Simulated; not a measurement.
# Simulated STM of Zr(0001)-(2x1)-Cl, fcc site, part 2 of 2

Aim: Tersoff-Hamann images and vacuum spectra of Zr(0001)-(2x1)-Cl, fcc site.

Plane-wave DFT, PBE, built-in PAW (the session's first sound run).

So far, work function, upper face (eV): step 2 (relaxing the slab) 4.09; step 3 (images and spectra) 4.10.

**4. Varying the input**

A run with a changed input: it repeats the earlier run that gave the images with kpoints.mp_grid.grid from [12, 24, 1] to [3, 5, 1]; its output block differs too.

The input, input.yaml:

```yaml
crystal:
  lattice:
    - [6.46, 0.0, 0.0]
    - [1.615, 2.7972620542, 0.0]
    - [0.0, 0.0, 26.8399197407]
  atoms:
    - { symbol: Zr, position: [0.33333333, 0.66666667, 0.3166924522] }
    - { symbol: Zr, position: [0.83333333, 0.66666667, 0.3166924522] }
    - { symbol: Zr, position: [0.0, 0.0, 0.4125457567] }
    - { symbol: Zr, position: [0.5, 0.0, 0.4125457567] }
    - { symbol: Zr, position: [0.3294389798, 0.6705610202, 0.5140132247] }
    - { symbol: Zr, position: [0.8364725909, 0.6635274091, 0.5093971028] }
    - { symbol: Zr, position: [-0.0142599967, 0.0142599967, 0.6046115941] }
    - { symbol: Zr, position: [0.5141579473, -0.0141579473, 0.6036510533] }
    - { symbol: Cl, position: [0.1805748072, 0.3194251928, 0.6721017345] }
kpoints:
  mp_grid: { grid: [3, 5, 1] }
hamiltonian:
  xc: pbe
scf:
  occupations: { method: fermi_dirac, width: 0.05 }
  convergence: { dr2_threshold: 1.0e-09 }
  n_extra_bands: 20
efield:
  axis: 3
  dipole_correction: true
  ramp_position: 0.97
  ramp_width: 0.06
output:
  band_densities: [{ e_range: [-1.0, 0] }, { e_range: [0, 1.0] }]
  write_potential: true
  write_density: true
  volumetric_format: npy
```

Command:

```
$ dft run input.yaml --threads 4 --pin off --max-ram 6144MiB --backend cpu --events-out ev --progress --plain --runs-dir out
```

Run time: 19 s. Hardware: 4 threads of Arm Neoverse N1, shared host; peak memory 1.1 GiB; 71 s of CPU time.

```
                                    quantity  this run  earlier run  difference
              work function, upper face (eV)     4.085        4.097      -0.011
              work function, lower face (eV)     4.181        4.177      0.0037
               dipole along the normal (e·Å)  0.009514     0.008012      0.0015
                decay constant at -1 V (Å⁻¹)     1.253        1.234       0.020
corrugation at -1 V, setpoint from 3.5 Å (Å)    0.4285       0.4314     -0.0029
                decay constant at +1 V (Å⁻¹)     1.086        1.074       0.012
corrugation at +1 V, setpoint from 3.5 Å (Å)    0.3262       0.1920        0.13
```

What moves beyond 0.01 in its unit (for the dipole 0.5 % and 5e-5 e·Å, for corrugations under 0.1 Å a tenth of their size): dipole along the normal (+0.0015 e·Å), corrugation at +1 V, setpoint from 3.5 Å (+0.134 Å), decay constant at -1 V (+0.0197 Å⁻¹), decay constant at +1 V (+0.0118 Å⁻¹) and work function, upper face (-0.0113 eV).

The change shows in the results, which are not taken further.

**5. A changed input: scf.initial_density.chi_scale = 0.1**

Another changed input: it repeats the earlier run that gave the images with scf.initial_density.chi_scale to 0.1; its output block differs too.

input.yaml: that of step 4 with these lines changed.

```diff
@@ -16,3 +16,3 @@
 kpoints:
-  mp_grid: { grid: [3, 5, 1] }
+  mp_grid: { grid: [12, 24, 1] }
 hamiltonian:
@@ -23,2 +23,3 @@
   n_extra_bands: 20
+  initial_density: { chi_scale: 0.1 }
 efield:
```

Run time: 18 min. Hardware: 4 threads; peak memory 3.2 GiB.

This step gave:

```
dipole along the normal        : 0.008004 e·Å
decay constant at +1 V         : 1.075 Å⁻¹
step between the vacuum levels : -0.08014 eV
```

Tip height over the top atom over a1 and a2. Constant current at the density 3.312e-06 e/Å^3, sample bias -1 V.

Values in Å, 12 rows by 16 columns, each cell a mean:
```
3.43 3.39 3.34 3.32 3.32 3.34 3.39 3.47 3.54 3.60 3.63 3.63 3.62 3.58 3.52 3.47
3.43 3.39 3.33 3.29 3.28 3.31 3.38 3.47 3.54 3.60 3.63 3.63 3.60 3.56 3.51 3.47
3.43 3.40 3.34 3.29 3.25 3.28 3.36 3.47 3.55 3.61 3.63 3.62 3.59 3.55 3.49 3.46
3.43 3.41 3.37 3.31 3.26 3.27 3.35 3.47 3.55 3.61 3.64 3.63 3.59 3.54 3.48 3.45
3.43 3.42 3.40 3.34 3.28 3.28 3.35 3.47 3.56 3.62 3.65 3.64 3.60 3.54 3.48 3.44
3.43 3.44 3.42 3.38 3.32 3.30 3.36 3.47 3.56 3.63 3.66 3.65 3.61 3.55 3.48 3.44
3.43 3.44 3.44 3.41 3.36 3.33 3.37 3.47 3.56 3.63 3.66 3.66 3.63 3.57 3.49 3.44
3.43 3.44 3.45 3.43 3.39 3.36 3.38 3.47 3.56 3.63 3.67 3.67 3.64 3.58 3.51 3.45
3.43 3.43 3.44 3.43 3.41 3.38 3.40 3.47 3.55 3.63 3.66 3.67 3.65 3.60 3.52 3.46
3.43 3.42 3.42 3.42 3.41 3.39 3.41 3.48 3.55 3.62 3.66 3.67 3.65 3.60 3.53 3.47
3.43 3.40 3.39 3.39 3.39 3.39 3.41 3.48 3.54 3.61 3.65 3.66 3.64 3.60 3.54 3.48
3.43 3.39 3.37 3.36 3.36 3.37 3.41 3.48 3.54 3.60 3.64 3.65 3.63 3.59 3.53 3.48
```
Columns: a1 from 0 to 0.978; rows upwards: a2 from 0 to 0.958.

Tip height over the top atom over a1 and a2. Constant current at the density 8.803e-06 e/Å^3, sample bias +1 V.

Ten even steps from '0' (3.41 Å) to '9' (3.60 Å):
```
22222211234679999865432
22222211134679998765432
22222211134679998764322
22222211134679998764322
12222211134679998754211
11222211124679998754211
11222211124679998753210
01122211124678998753100
01122211124678999753100
00122211124678999763100
00122111124678999864200
00122111124678999864200
00112111124678999864200
00112111134678999875210
00112111134678999875310
00112111234678999875320
11112111234678999976421
11122111234678999976421
11122111234678999976432
21122111234678999876432
21222111234679999876432
22222111234679999876432
22222111234679999876432
22222111234679999875432
```
Columns: a1 from 0 to 0.978; rows upwards: a2 from 0 to 0.958.

| quantity | this run | earlier run | difference |
| --- | --- | --- | --- |
| work function, upper face (eV) | 4.097 | 4.097 | 5.2e-5 |
| work function, lower face (eV) | 4.177 | 4.177 | -2.9e-5 |
| dipole along the normal (e·Å) | 0.008004 | 0.008012 | -8.1e-6 |
| decay constant at -1 V (Å⁻¹) | 1.234 | 1.234 | 1.3e-5 |
| corrugation at -1 V, setpoint from 3.5 Å (Å) | 0.4314 | 0.4314 | -2.0e-6 |
| decay constant at +1 V (Å⁻¹) | 1.075 | 1.074 | 9.1e-4 |
| corrugation at +1 V, setpoint from 3.5 Å (Å) | 0.1920 | 0.1920 | -7.9e-5 |

Nothing in the table moves by 0.01 in its unit (for the dipole 0.5 % and 5e-5 e·Å). The run took 26 SCF cycles against 11.

**6. What came out**

| Quantity | Value |
| --- | --- |
| work function | 4.10 eV |
| filled states, sample bias -0.3 V, setpoint the mean density at 3.5 Å | corrugation 0.81 Å, highest 1.7 Å off the nearest upper atom (Zr) |
| filled states, sample bias -1 V, setpoint the mean density at 3.5 Å | corrugation 0.43 Å, highest 1.7 Å off the nearest upper atom (Zr) |
| filled states, sample bias -2 V, setpoint the mean density at 3.5 Å | corrugation 0.24 Å, highest over Cl |
| empty states, sample bias +0.3 V, setpoint the mean density at 3.5 Å | corrugation 0.58 Å, highest 1.7 Å off the nearest upper atom (Zr) |
| empty states, sample bias +1 V, setpoint the mean density at 3.5 Å | corrugation 0.19 Å, highest 1.8 Å off the nearest upper atom (Zr) |
| empty states, sample bias +2 V, setpoint the mean density at 3.5 Å | corrugation 0.32 Å, highest over Cl |

What this shows: The bright spots lie over a site between the upper atoms or, by bias and height, over Cl in the filled states and over a site between the upper atoms or, by bias and height, over Cl in the empty states, with corrugations from 0.19 to 0.81 Å. Between 3 and 5 Å the density falls as exp(−2κz) with κ from 0.98 to 1.27 Å⁻¹, so the current drops by a factor of 7.1 to 13 per ångström. The Tersoff-Hamann model takes an s-wave tip and leaves out forces between tip and sample. The in-plane cell was held at the value typed in, not relaxed. Spin-orbit coupling is left out.

[Logs are printed without paths, hosts, clocks, repeated set-up lines and the standing remarks that a program may print on its own settings, such as how far it seeks lower states.]

[Hosts, paths, dates, database ids (printed as entryN), source tags and the programs' standing remarks are cut or masked in the printed files.]
